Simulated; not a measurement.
# Simulated STM of Au(100)-(2x1)-As, hollow site, part 3 of 3

What would an STM show on Au(100)-(2x1)-As, hollow site at several biases?

Plane-wave DFT, LDA, built-in PAW (the session's first sound run).

So far, work function, upper face (eV): step 2 (relaxation) 4.84; step 3 (images and spectra) 4.82.

## (4) Another functional: hamiltonian.xc = "rpbe"

This step: plane-wave DFT, RPBE, built-in PAW; Tersoff-Hamann images, but for the change named below.

The geometry is kept and the functional is RPBE; other changes against the main runs: but for the change named below files.

Input file input.yaml:

```yaml
crystal:
  lattice:
    - [5.7699913345, 0.0, 0.0]
    - [0.0, 2.8849956672, 0.0]
    - [0.0, 0.0, 24.7327616067]
  atoms:
    - { symbol: Au, position: [0.25, 0.5, 0.3436737124] }
    - { symbol: Au, position: [0.75, 0.5, 0.3436737124] }
    - { symbol: Au, position: [0.0, 0.0, 0.4261554034] }
    - { symbol: Au, position: [0.5, 0.0, 0.4261554034] }
    - { symbol: Au, position: [0.25, 0.5, 0.5054656304] }
    - { symbol: Au, position: [0.75, 0.5, 0.508134802] }
    - { symbol: Au, position: [-0.0108240884, 0.0, 0.5893691166] }
    - { symbol: Au, position: [0.5108240884, 0.0, 0.5893691166] }
    - { symbol: As, position: [0.25, 0.5, 0.6521370203] }
kpoints:
  mp_grid: { grid: [10, 20, 1] }
hamiltonian:
  xc: rpbe
scf:
  occupations: { method: fermi_dirac, width: 0.05 }
  convergence: { dr2_threshold: 1.0e-09 }
  n_extra_bands: 20
efield:
  axis: 3
  dipole_correction: true
  ramp_position: 0.97
  ramp_width: 0.06
output:
  band_densities: [{ e_range: [-0.4, 0] }, { e_range: [0, 0.4] }]
  write_potential: true
  write_density: true
  volumetric_format: npy
```

Command:

```sh
$ dft run input.yaml --threads 4 --pin off --max-ram 6144MiB --backend cpu --events-out ev --progress --plain --runs-dir out
```

Numbers of over 12 decimals in the logs are rounded to 6 here.

What it wrote:

```text
[...]
Crystal: 9 atoms, lattice volume = 411.711 Å³
Basis set: ecut = 420 eV, 8085 PW (Γ)
Bands: 104, of which v1, the nominal top of the filled ones, is band 84 counted from 1 (83 counted from 0)
Symmetry: 4 space group operations
[...]
k-points: 66 of 200
[...]
SCF iter   1: F=—  HF=-110168.197632 eV  |F-HF|=—  |Δ(HF+E_count)|=         —  Δρ=3.73e-3  dr2=9.46e-1  ethr=1.77e-3  p=0.011 e·Å  D=4.67e-3 V/Å  ΔV_dip=-0.12 eV  dr2_dipole=4.25e-1  V_vac-E_F(+/−)=4.45/4.57 eV  ⟨swp⟩=7.6  Hψ=28943  notcnv=0  defer=439
[...]
SCF iter  10: F=-110168.171739 eV  HF=-110168.171739 eV  |F-HF|=9.60e-10  |Δ(HF+E_count)|=   3.06e-9  Δρ=2.57e-7  dr2=3.02e-10  ethr=1.00e-12  p=0.045 e·Å  D=1.98e-2 V/Å  ΔV_dip=-0.49 eV  dr2_dipole=1.42e-13  V_vac-E_F(+/−)=4.46/4.95 eV  ⟨swp⟩=16.7  Hψ=29711  notcnv=0
SCF 1 converged in 10 iterations: F = -110168.171739 eV  dr2 = 3.02e-10
[...]
SCF converged after 10 iterations
Free energy (F): -110168.171739 eV
[...]
Internal energy: -110168.145946 eV  (E = F + TS)
E sigma→0 (E₀):  -110168.158843 eV
Entropy (-TS):   -0.025792 eV (-2.866 meV/atom)
Fermi energy:    4.518554 eV
Dipole field:    D = 0.019822 V/Å  (p = 0.045101 e·Å, saw-weighted, corrected)
Work function:   Φ+ = 4.4595 eV   Φ− = 4.9498 eV
[...]
--- Band table (eV; the first three rows and the last of 66) ---
  k-point 0: bands = [... 80 lower, 2.6524, 2.9489, 3.1574, 3.9286, 4.0926, 4.3372, 4.7008, 5.7107, ... 16 higher]
  k-point 1: bands = [... 80 lower, 2.6389, 3.0569, 3.2197, 4.0500, 4.2027, 4.4093, 4.8063, 5.8631, ... 16 higher]
  k-point 2: bands = [... 80 lower, 2.6846, 3.3129, 3.3289, 4.3218, 4.4558, 4.6418, 5.1330, 6.2634, ... 16 higher]
  k-point 65: bands = [... 80 lower, 4.7571, 4.9579, 5.2686, 5.6668, 5.7307, 6.0856, 6.7656, 7.2827, ... 16 higher]
--- Band densities, each state counted as filled ---
  window                                       electrons  max residual (eV)  cut levels
  e_range: [-0.4, 0]                            1.160000             4.7e-6           0
  e_range: [0, 0.4]                             1.180000             3.5e-5           0
```

Run time: 3.1 min. Hardware: 4 threads of Arm Neoverse N1, shared host; peak memory 3.1 GiB.

Numbers from this step:

```
energy at zero smearing        : -110168.1588 eV
work function, upper face      : 4.459 eV
work function, lower face      : 4.950 eV
dipole along the normal        : 0.04510 e·Å
decay constant at -0.4 V       : 1.227 Å⁻¹
decay constant at +0.4 V       : 1.230 Å⁻¹
step between the vacuum levels : -0.4903 eV
```

Tip height over the top atom over a1 and a2. Constant current at the density 1.253e-05 e/Å^3, sample bias -0.4 V.

Ten even steps from '0' (2.68 Å) to '9' (3.79 Å):
```
67899999876532000235
67899999876532000235
67899999876532000235
67899999876542000245
68899999886542000245
78899999887542101245
78899999887542101245
78899999887542101245
78999999987542101245
78999999987542101245
78999999987542101245
78899999887542101245
78899999887542101245
78899999887542101245
68899999886542000245
67899999876542000245
67899999876532000235
67899999876532000235
67899999876532000235
67899999876532000235
```
Columns: a1 from 0 to 0.95; rows upwards: a2 from 0 to 0.95.

Tip height over the top atom over a1 and a2. Constant current at the density 1.434e-05 e/Å^3, sample bias +0.4 V.

Ten even steps from '_' (2.65 Å) to '@' (3.80 Å):
```
**##%%%%@@@@@@%%%%##**++--::______::--++
**##%%@@@@@@@@@@%%##**++--::______::--++
**##%%@@@@@@@@@@%%##**++--::______::--++
**##%%@@@@@@@@@@%%##**++==::______::==++
**##%%@@@@@@@@@@%%##**++==::..__..::==++
##%%%%@@@@@@@@@@%%%%##++==::..__..::==++
##%%%%@@@@@@@@@@%%%%##++==::..__..::==++
##%%%%@@@@@@@@@@%%%%##++==::..__..::==++
##%%@@@@@@@@@@@@@@%%##**==::..__..::==**
##%%@@@@@@@@@@@@@@%%##**==::..__..::==**
##%%@@@@@@@@@@@@@@%%##**==::..__..::==**
##%%%%@@@@@@@@@@%%%%##++==::..__..::==++
##%%%%@@@@@@@@@@%%%%##++==::..__..::==++
##%%%%@@@@@@@@@@%%%%##++==::..__..::==++
**##%%@@@@@@@@@@%%##**++==::..__..::==++
**##%%@@@@@@@@@@%%##**++==::______::==++
**##%%@@@@@@@@@@%%##**++--::______::--++
**##%%@@@@@@@@@@%%##**++--::______::--++
**##%%%%@@@@@@%%%%##**++--::______::--++
**##%%%%@@@@@@%%%%##**++--::______::--++
```
Columns: a1 from 0 to 0.95; rows upwards: a2 from 0 to 0.95.

The work function comes to 4.46 eV, -0.36 eV from the first level.

## (5) Another functional: hamiltonian.xc = "pbe"

This step: plane-wave DFT, PBE, built-in PAW; Tersoff-Hamann images, but for the change named below.

The geometry is kept and the functional is PBE; other changes against the main runs: but for the change named below files.

Edit input.yaml of step 4 so:

```diff
@@ -18,3 +18,3 @@
 hamiltonian:
-  xc: rpbe
+  xc: pbe
 scf:
```

What it wrote:

```text
[...]
Crystal: 9 atoms, lattice volume = 411.711 Å³
Basis set: ecut = 420 eV, 8085 PW (Γ)
Bands: 104, of which v1, the nominal top of the filled ones, is band 84 counted from 1 (83 counted from 0)
Symmetry: 4 space group operations
[...]
k-points: 66 of 200
[...]
SCF iter   1: F=—  HF=-110049.010305 eV  |F-HF|=—  |Δ(HF+E_count)|=         —  Δρ=3.21e-3  dr2=1.02e0  ethr=1.77e-3  p=0.011 e·Å  D=4.67e-3 V/Å  ΔV_dip=-0.12 eV  dr2_dipole=4.70e-1  V_vac-E_F(+/−)=4.54/4.66 eV  ⟨swp⟩=7.7  Hψ=29306  notcnv=0  defer=454
[...]
SCF iter  10: F=-110048.981144 eV  HF=-110048.981144 eV  |F-HF|=1.31e-9  |Δ(HF+E_count)|=   2.47e-9  Δρ=2.10e-7  dr2=1.67e-10  ethr=1.00e-12  p=0.053 e·Å  D=2.34e-2 V/Å  ΔV_dip=-0.58 eV  dr2_dipole=6.84e-13  V_vac-E_F(+/−)=4.56/5.14 eV  ⟨swp⟩=16.6  Hψ=30253  notcnv=0
SCF 1 converged in 10 iterations: F = -110048.981144 eV  dr2 = 1.67e-10
[...]
SCF converged after 10 iterations
Free energy (F): -110048.981144 eV
[...]
Internal energy: -110048.955249 eV  (E = F + TS)
E sigma→0 (E₀):  -110048.968196 eV
Entropy (-TS):   -0.025895 eV (-2.877 meV/atom)
Fermi energy:    4.386658 eV
Dipole field:    D = 0.023408 V/Å  (p = 0.053260 e·Å, saw-weighted, corrected)
Work function:   Φ+ = 4.5567 eV   Φ− = 5.1357 eV
[...]
--- Band table (eV; the first three rows and the last of 66) ---
  k-point 0: bands = [... 80 lower, 2.5497, 2.8301, 3.0388, 3.7967, 3.9372, 4.2130, 4.5625, 5.5597, ... 16 higher]
  k-point 1: bands = [... 80 lower, 2.5374, 2.9368, 3.1023, 3.9194, 4.0482, 4.2851, 4.6673, 5.7145, ... 16 higher]
  k-point 2: bands = [... 80 lower, 2.5822, 3.1891, 3.2116, 4.1923, 4.3070, 4.5129, 4.9937, 6.1202, ... 16 higher]
  k-point 65: bands = [... 80 lower, 4.6327, 4.8221, 5.1337, 5.5363, 5.6018, 5.9409, 6.6257, 7.1391, ... 16 higher]
--- Band densities, each state counted as filled ---
  window                                       electrons  max residual (eV)  cut levels
  e_range: [-0.4, 0]                            1.160000             2.4e-6           0
  e_range: [0, 0.4]                             1.220000             2.8e-5           0
```

The job ended after 3.1 min (4 threads; peak memory 3.1 GiB; 12 min of CPU time).

Numbers from this step:

```
energy at zero smearing        : -110048.9682 eV
work function, upper face      : 4.557 eV
work function, lower face      : 5.136 eV
dipole along the normal        : 0.05326 e·Å
decay constant at -0.4 V       : 1.244 Å⁻¹
decay constant at +0.4 V       : 1.244 Å⁻¹
step between the vacuum levels : -0.5790 eV
```

Tip height over the top atom over a1 and a2. Constant current at the density 1.127e-05 e/Å^3, sample bias -0.4 V.

Ten even steps from '_' (2.67 Å) to '@' (3.79 Å):
```
**##%%@@@@@@@@@@%%##**++--::______::--++
**##%%@@@@@@@@@@%%##**++--::______::--++
**##%%@@@@@@@@@@%%##**++==::______::==++
**##%%@@@@@@@@@@%%##**++==::______::==++
**%%%%@@@@@@@@@@%%%%**++==::______::==++
##%%%%@@@@@@@@@@%%%%##++==::..__..::==++
##%%%%@@@@@@@@@@%%%%##++==::..__..::==++
##%%%%@@@@@@@@@@%%%%##++==::..__..::==++
##%%@@@@@@@@@@@@@@%%##++==::..__..::==++
##%%@@@@@@@@@@@@@@%%##**==::..__..::==**
##%%@@@@@@@@@@@@@@%%##++==::..__..::==++
##%%%%@@@@@@@@@@%%%%##++==::..__..::==++
##%%%%@@@@@@@@@@%%%%##++==::..__..::==++
##%%%%@@@@@@@@@@%%%%##++==::..__..::==++
**%%%%@@@@@@@@@@%%%%**++==::______::==++
**##%%@@@@@@@@@@%%##**++==::______::==++
**##%%@@@@@@@@@@%%##**++==::______::==++
**##%%@@@@@@@@@@%%##**++--::______::--++
**##%%@@@@@@@@@@%%##**++--::______::--++
**##%%@@@@@@@@@@%%##**++--::______::--++
```
Columns: a1 from 0 to 0.95; rows upwards: a2 from 0 to 0.95.

Tip height over the top atom over a1 and a2. Constant current at the density 1.311e-05 e/Å^3, sample bias +0.4 V.

Ten even steps from '0' (2.70 Å) to '9' (3.79 Å):
```
67889998876531000135
67899999876532000235
67899999876532000235
67899999876532000235
67899999876542101245
68899999886542101245
78899999887542101245
78899999887542101245
78999999987542101245
78999999987542101245
78999999987542101245
78899999887542101245
78899999887542101245
68899999886542101245
67899999876542101245
67899999876532000235
67899999876532000235
67899999876532000235
67889998876531000135
67889998876531000135
```
Columns: a1 from 0 to 0.95; rows upwards: a2 from 0 to 0.95.

The work function comes to 4.56 eV, -0.26 eV from the first level.

## (6) The same run with other settings

This step: plane-wave DFT, LDA, built-in PAW; Tersoff-Hamann images.

A run with a changed input: it repeats the earlier run that gave the images with kpoints.mp_grid.grid from [10, 20, 1] to [3, 5, 1]; its output block differs too.

Edit input.yaml of step 5 so:

```diff
@@ -16,5 +16,5 @@
 kpoints:
-  mp_grid: { grid: [10, 20, 1] }
+  mp_grid: { grid: [3, 5, 1] }
 hamiltonian:
-  xc: pbe
+  xc: lda
 scf:
```

What it wrote:

```text
[...]
Crystal: 9 atoms, lattice volume = 411.711 Å³
Basis set: ecut = 420 eV, 8085 PW (Γ)
Bands: 104, of which v1, the nominal top of the filled ones, is band 84 counted from 1 (83 counted from 0)
Symmetry: 4 space group operations
[...]
k-points: 6 of 15
[...]
SCF iter   1: F=—  HF=-107691.077895 eV  |F-HF|=—  |Δ(HF+E_count)|=         —  Δρ=6.08e-3  dr2=1.74e0  ethr=1.77e-3  p=0.011 e·Å  D=4.67e-3 V/Å  ΔV_dip=-0.12 eV  dr2_dipole=8.74e-1  V_vac-E_F(+/−)=4.91/5.03 eV  ⟨swp⟩=8.2  Hψ=2773  notcnv=0  defer=43
[...]
SCF iter  11: F=-107690.990003 eV  HF=-107690.990003 eV  |F-HF|=1.70e-9  |Δ(HF+E_count)|=   4.38e-9  Δρ=3.59e-7  dr2=6.73e-10  ethr=1.00e-12  p=0.070 e·Å  D=3.08e-2 V/Å  ΔV_dip=-0.76 eV  dr2_dipole=4.10e-12  V_vac-E_F(+/−)=4.81/5.58 eV  ⟨swp⟩=15.7  Hψ=3141  notcnv=0
SCF 1 converged in 11 iterations: F = -107690.990003 eV  dr2 = 6.73e-10
[...]
SCF converged after 11 iterations
Free energy (F): -107690.990003 eV
[...]
Internal energy: -107690.966183 eV  (E = F + TS)
E sigma→0 (E₀):  -107690.978093 eV
Entropy (-TS):   -0.023820 eV (-2.647 meV/atom)
Fermi energy:    4.011476 eV
Dipole field:    D = 0.030814 V/Å  (p = 0.070110 e·Å, saw-weighted, corrected)
Work function:   Φ+ = 4.8142 eV   Φ− = 5.5764 eV
[...]
--- Band table (eV; the first three rows and the last of 6) ---
  k-point 0: bands = [... 80 lower, 2.2604, 2.4920, 2.7126, 3.4471, 3.5596, 3.8691, 4.1781, 5.1846, ... 16 higher]
  k-point 1: bands = [... 80 lower, 2.3367, 3.1538, 3.4880, 4.4596, 4.4848, 4.8247, 5.1809, 5.7603, ... 16 higher]
  k-point 2: bands = [... 80 lower, 2.7135, 3.8348, 3.9222, 5.2628, 5.7399, 6.1568, 6.4793, 7.1648, ... 16 higher]
  k-point 5: bands = [... 80 lower, 2.7950, 3.3820, 4.0756, 4.6491, 5.6630, 6.0047, 6.6609, 6.8746, ... 16 higher]
--- Band densities, each state counted as filled ---
  window                                       electrons  max residual (eV)  cut levels
  e_range: [-0.4, 0]                            1.200000             2.1e-6           0
  e_range: [0, 0.4]                             0.666667             4.2e-6           0
```

The job ended after 18 s (4 threads; peak memory 1.1 GiB; 69 s of CPU time).

| quantity | this run | earlier run | difference |
| --- | --- | --- | --- |
| work function, upper face (eV) | 4.814 | 4.815 | -0.0011 |
| work function, lower face (eV) | 5.576 | 5.560 | 0.017 |
| dipole along the normal (e·Å) | 0.07011 | 0.06847 | 0.0016 |
| decay constant at -0.4 V (Å⁻¹) | 1.350 | 1.283 | 0.067 |
| corrugation at -0.4 V, setpoint from 3.5 Å (Å) | 0.6890 | 1.082 | -0.39 |
| decay constant at +0.4 V (Å⁻¹) | 1.445 | 1.282 | 0.16 |
| corrugation at +0.4 V, setpoint from 3.5 Å (Å) | 0.2745 | 1.088 | -0.81 |

What moves beyond 0.01 in its unit (for the dipole 0.5 % and 5e-5 e·Å, for corrugations under 0.1 Å a tenth of their size): corrugation at +0.4 V, setpoint from 3.5 Å (-0.814 Å), corrugation at -0.4 V, setpoint from 3.5 Å (-0.393 Å), decay constant at +0.4 V (+0.163 Å⁻¹), decay constant at -0.4 V (+0.0671 Å⁻¹) and dipole along the normal (+0.00164 e·Å), among others.

The change shows in the results, which are not taken further.

## (7) Varying the input

An input spoilt on purpose, to show how the run answers: it repeats the earlier run that gave the images with efield.amplitude to 1.5, and scf.max_iter set to 50; its output block differs too.

Edit input.yaml of step 6 so:

```diff
@@ -16,3 +16,3 @@
 kpoints:
-  mp_grid: { grid: [3, 5, 1] }
+  mp_grid: { grid: [10, 20, 1] }
 hamiltonian:
@@ -23,2 +23,3 @@
   n_extra_bands: 20
+  max_iter: 50
 efield:
@@ -28,2 +29,3 @@
   ramp_width: 0.06
+  amplitude: 1.5
 output:
```

What it wrote:

```text
[...]
Crystal: 9 atoms, lattice volume = 411.711 Å³
Basis set: ecut = 420 eV, 8085 PW (Γ)
Bands: 104, of which v1, the nominal top of the filled ones, is band 84 counted from 1 (83 counted from 0)
Symmetry: 4 space group operations
[...]
k-points: 66 of 200
[...]
SCF iter   1: F=—  HF=-107695.428792 eV  |F-HF|=—  |Δ(HF+E_count)|=         —  Δρ=4.61e-2  dr2=2.16e1  ethr=3.10e-3  p=1.788 e·Å  D=7.86e-1 V/Å  ΔV_dip=-19.43 eV  dr2_dipole=7.54e0  V_vac-E_F(+/−)=13.78/3.82 eV  ⟨swp⟩=9.7  Hψ=35169  notcnv=0  defer=433
[...]
SCF iter  12: F=-107692.065128 eV  HF=-107692.065128 eV  |F-HF|=3.35e-10  |Δ(HF+E_count)|=   2.60e-9  Δρ=2.78e-7  dr2=3.37e-10  ethr=1.00e-12  p=1.463 e·Å  D=6.43e-1 V/Å  ΔV_dip=-15.91 eV  dr2_dipole=1.13e-11  V_vac-E_F(+/−)=14.25/1.28 eV  ⟨swp⟩=18.5  Hψ=33959  notcnv=0
WARN: efield: at this solve's end the planar-averaged density reaches 7.04e-5 e/Å³ inside the ramp window [0.9296, 0.1634] (bound 1e-5 e/Å³); the window's nearer edge stands 4.46 Å from this solve's nearest atom along the axis. Its free energy, forces, stress, dipole, levels and responses can be off, and this figure does not tell by how much. A short vacuum, a low `basis.ecutwfc` or `basis.ecutrho_ratio` and negative occupations (`scf.occupations.method`) can put density there. See the manual's quickstart, § The vacuum guard
SCF 1 converged in 12 iterations: F = -107692.065128 eV  dr2 = 3.37e-10
[...]
SCF converged after 12 iterations
Free energy (F): -107692.065128 eV
[...]
Internal energy: -107692.039417 eV  (E = F + TS)
E sigma→0 (E₀):  -107692.052272 eV
Entropy (-TS):   -0.025711 eV (-2.857 meV/atom)
Fermi energy:    3.647649 eV
Dipole field:    D = 0.643204 V/Å  (p = 1.463457 e·Å, saw-weighted, corrected)
Work function:   not extracted (applied field tilts the vacuum); planar V_es + V_field profile in the machine report
[...]
Vacuum region:   at the solve's end the planar-averaged density reaches 7.04e-5 e/Å³ inside the ramp window [0.9296, 0.1634] (bound 1e-5 e/Å³)
[...]
--- Band table (eV; the first three rows and the last of 66) ---
  k-point 0: bands = [... 80 lower, 1.8321, 2.1847, 2.3871, 3.0552, 3.0641, 3.4511, 3.7435, 4.5800, ... 16 higher]
  k-point 1: bands = [... 80 lower, 1.8184, 2.2907, 2.4545, 3.1836, 3.1838, 3.5245, 3.8456, 4.7282, ... 16 higher]
  k-point 2: bands = [... 80 lower, 1.8655, 2.5373, 2.5652, 3.4610, 3.4637, 3.7447, 4.1755, 5.1077, ... 16 higher]
  k-point 65: bands = [... 80 lower, 3.9690, 4.0661, 4.3764, 4.7686, 4.8729, 5.1694, 5.8553, 6.3277, ... 16 higher]
--- Band densities, each state counted as filled ---
  window                                       electrons  max residual (eV)  cut levels
  e_range: [-0.4, 0]                            1.100000             4.0e-6           0
  e_range: [0, 0.4]                             1.240000             4.6e-5           0
```

It took 3.8 min on 4 threads; peak memory 3 GiB.

| quantity | this run | earlier run | difference |
| --- | --- | --- | --- |
| dipole along the normal (e·Å) | 1.463 | 0.06847 | 1.4 |
| decay constant at -0.4 V (Å⁻¹) | 1.759 | 1.283 | 0.48 |
| corrugation at -0.4 V, setpoint from 3.5 Å (Å) | 0.9435 | 1.082 | -0.14 |
| decay constant at +0.4 V (Å⁻¹) | 1.773 | 1.282 | 0.49 |
| corrugation at +0.4 V, setpoint from 3.5 Å (Å) | 0.9509 | 1.088 | -0.14 |

The applied field differs between the two, so the dipoles differ in any case.

Besides the dipole, what moves beyond 0.01 in its unit (for the dipole 0.5 % and 5e-5 e·Å, for corrugations under 0.1 Å a tenth of their size): decay constant at +0.4 V (+0.491 Å⁻¹), decay constant at -0.4 V (+0.476 Å⁻¹), corrugation at -0.4 V, setpoint from 3.5 Å (-0.139 Å) and corrugation at +0.4 V, setpoint from 3.5 Å (-0.137 Å).

In so strong a field the program warns of density in the ramp of the sawtooth; these numbers are not the system's.

## (8) Outcome

```json
{
 "work function": "4.82 eV",
 "filled states, sample bias -0.05 V, setpoint the mean density at 3.5 Å": "corrugation 0.84 Å, highest over As",
 "filled states, sample bias -0.4 V, setpoint the mean density at 3.5 Å": "corrugation 1.1 Å, highest over As",
 "filled states, sample bias -1.2 V, setpoint the mean density at 3.5 Å": "corrugation 1.1 Å, highest over As",
 "empty states, sample bias +0.05 V, setpoint the mean density at 3.5 Å": "corrugation 1.7 Å, highest 1.4 Å off the nearest upper atom (As)",
 "empty states, sample bias +0.4 V, setpoint the mean density at 3.5 Å": "corrugation 1.1 Å, highest over As",
 "empty states, sample bias +1.2 V, setpoint the mean density at 3.5 Å": "corrugation 1.1 Å, highest over As"
}
```

What this shows: The bright spots lie over As in the filled states and over a site between the upper atoms or, by bias and height, over As in the empty states, with corrugations from 0.84 to 1.7 Å. Between 3 and 5 Å the density falls as exp(−2κz) with κ from 1.16 to 1.38 Å⁻¹, so the current drops by a factor of 10 to 16 per ångström. Windows of 0.1 eV or less hold few states of the mesh, so their images are sensitive to sampling. The Tersoff-Hamann model takes an s-wave tip and leaves out forces between tip and sample. The in-plane cell was held at the value typed in, not relaxed. Spin-orbit coupling is left out, which matters for the bands of elements this heavy.

[Logs are printed without paths, hosts, clocks, repeated set-up lines and the standing remarks that a program may print on its own settings, such as how far it seeks lower states.]

[Hosts, paths, dates, database ids (printed as entryN), source tags and the programs' standing remarks are cut or masked in the printed files.]
